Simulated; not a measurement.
# antimonene bilayer, AA': dipole of the cell against applied field, fitted and tested on a withheld row

System: antimonene bilayer, AA', 4 Sb in the cell. Cell as run: a = 3.996, b = 3.996, c = 25.152 Å, angles 90.0, 90.0, 120.0°, 4 atoms. From the study “Antimonene bilayer (AA') in a perpendicular field”.

Method: plane-wave DFT, PBEsol-D3(BJ), built-in PAW (set soft_1); response to a field along the normal, atoms held; PAW set soft_1. The program's warnings: xc potential rough in thin density. Semilocal functionals give gaps that are too small, and excitons are not included. The field series itself is without spin-orbit coupling.

Results; the value marked ? is withheld:

```csv
applied field (V/Å),dipole of the cell (e·Å)
-0.25,-0.1779
-0.03,-0.0213
0,0.0000
0.03,0.0213
0.15,?
0.25,0.1779
```

Q: Choose a law, fit it, and give the withheld dipole of the cell (applied field = 0.15 V/Å).

**Law.** In a weak field the induced dipole is proportional to the field, so the points should lie on a straight line whose intercept is the permanent dipole. In symbols, p = c0 + c1 F, with dipole of the cell in e·Å.

**Fit.** Least squares on 5 rows: the means are 0 for F and 0 for the value; the sums about the means are Sxx = 0.1268 and Sxy = 0.090228. So c1 = Sxy/Sxx = 0.711577 and c0 = 0 − c1 × 0 = 0.

| applied field (V/Å) | computed | fit | computed − fit |
| --- | --- | --- | --- |
| -0.25 | -0.1779 | -0.17789 | -0.00001 |
| -0.03 | -0.0213 | -0.02135 | 0.00005 |
| 0 | 0.0000 | 0.00000 | 0.00000 |
| 0.03 | 0.0213 | 0.02135 | -0.00005 |
| 0.25 | 0.1779 | 0.17789 | 0.00001 |

The slope, 0.712 e Å²/V, is the response of the cell; times 14.40 eV Å it is a polarisability volume α of 10.2 Å³. Over the cell's area of 13.83 Å², 4πα/A = 9.31 Å, which in a slab model is d (1 − 1/ε).

**Prediction.** At applied field = 0.15 V/Å the law predicts 0.10674 e·Å. The computed value is 0.1067 e·Å, within one unit of its last digit of the prediction. The row lies between fitted rows, so this is an interpolation. The miss is of the size of the rounding of the printed values.

Measured cost of this study's runs, whether or not they are used above (PBEsol-D3(BJ), Sb, 4 atoms, k-mesh 12×12×1, cutoff 420 eV), all on 4 threads of Intel Xeon 6975P-C (Granite Rapids), shared host:

| run | runs | wall time |
| --- | --- | --- |
| SCF, bands and DOS | 2 | 11 to 12 s each |
| SCF and bands | 4 | 5.9 to 6.9 s each |

[Logs are printed without paths, hosts, clocks, repeated set-up lines and the standing remarks that a program may print on its own settings, such as how far it seeks lower states.]

[Hosts, paths, dates, database ids (printed as entryN), source tags and the programs' standing remarks are cut or masked in the printed files.]

[Maps of the electrostatic potential energy from the program leave out the sawtooth potential of an applied field or a dipole correction, so their vacuum need not be flat; planar profiles and work functions include it.]
